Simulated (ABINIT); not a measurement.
Computed results, one entry a study.

**SnSe (F-43m): from the cell to the phonon bands**

It takes space group F-43m (No. 216, cubic). Conventional cell: a = 6.550 Å, b = 6.550 Å, c = 6.550 Å, α = 90.00°, β = 90.00°, γ = 90.00°. Nearest to Sn lie 4 Se at 2.84 Å. Nearest to Se lie 4 Sn at 2.84 Å. Farther neighbours and most contacts between anions are not listed.

| Property | Result |
| --- | --- |
| method | DFT LDA, scalar-relativistic, plane waves, HGH norm-conserving pseudopotentials |
| program | ABINIT 10.8.3 |
| settings of one run | cutoff 20 Ha, 8×8×8 k-mesh, nonlocal form spherical harmonics, fermi-dirac occupations, smearing width 0.01 Ha, tolvrs 1.00e-10, 2×2×2 q-mesh |
| notes | The structure was built from a prototype and need not be the compound’s stable phase. The program’s warnings: Pseudopotential file pspxc: 1, not equal TO input ixc: 7 
 and ASR/=0 not allowed with q/=0 => ASR reset to 0 locally 
. The base run prints -0.59 GPa, mostly the error of a finite basis; the relaxation, with a smoothed and higher cutoff, had brought the cell to rest. The most unstable solved mode lies at q = (0.5, 0.5, 0), on the zone boundary, so the distortion that it points to doubles the cell. These are harmonic frequencies: anharmonic shifts and widths and the lattice’s thermal expansion are left out. The HGH files keep few electrons and have no core correction, which is cheap but rough for Sn. In a metal the frequencies hang on the k mesh and the smearing, most of all near Kohn anomalies. |
| space group after relaxation | F-43m |
| volume per atom | 35.1 Å³ |
| highest optical zone-centre mode (no LO-TO term) | 124.7 cm⁻¹ |
| q mesh | 2×2×2 |
| lowest mode on the q mesh (acoustic ones at the zone centre apart) | -43.9 cm⁻¹ |
| imaginary modes on the q mesh | yes |

SnSe (F-43m) is unstable: a mode solved on the 2×2×2 mesh is imaginary, 44i cm⁻¹; its spectrum reaches 125 cm⁻¹. At the LDA level the optical modes of SnSe (F-43m) at the zone centre lie at 125 cm⁻¹.

Measured cost of this study's runs, whether or not they are used above (ABINIT, LDA, SnSe, 2 atoms), on shared hosts:

| run | k-mesh | cutoff | q-mesh | hardware | wall time |
| --- | --- | --- | --- | --- | --- |
| single point | 6×6×6 | 20 Ha | – | 2 MPI ranks of Intel Xeon at 2.70GHz | 6 s |
| relax cell and atoms | 4×4×4 | 21 Ha | – | 2 MPI ranks of Intel Xeon at 2.70GHz | 19 s |
| relax cell and atoms | 8×8×8 | 26 Ha | – | 2 MPI ranks of Intel Xeon at 2.70GHz | 77 s |
| single point | 8×8×8 | 20 Ha | – | 2 MPI ranks of Intel Xeon at 2.70GHz | 12 s |
| zone-centre linear response | 8×8×8 | 20 Ha | – | 2 MPI ranks of Intel Xeon at 2.70GHz | 2.4 min |
| zone-centre analysis | 8×8×8 | 20 Ha | – | 1 thread of Intel Xeon at 2.70GHz | 0.71 s |
| phonons by linear response | 8×8×8 | 20 Ha | 2×2×2 | 2 MPI ranks of Intel Xeon at 2.70GHz | 23 min |
| phonon dispersion | 8×8×8 | 20 Ha | 2×2×2 | 1 thread of Intel Xeon at 2.70GHz | 0.7 s |
| phonon density of states | 8×8×8 | 20 Ha | 2×2×2 | 1 thread of Intel Xeon at 2.70GHz | 0.78 s |

Each time is that of one step. Some steps read the files of earlier runs, which need not all be listed here.

[Hosts, paths, dates, database ids (printed as entryN), source tags and the programs' standing remarks are cut or masked in the printed files.]
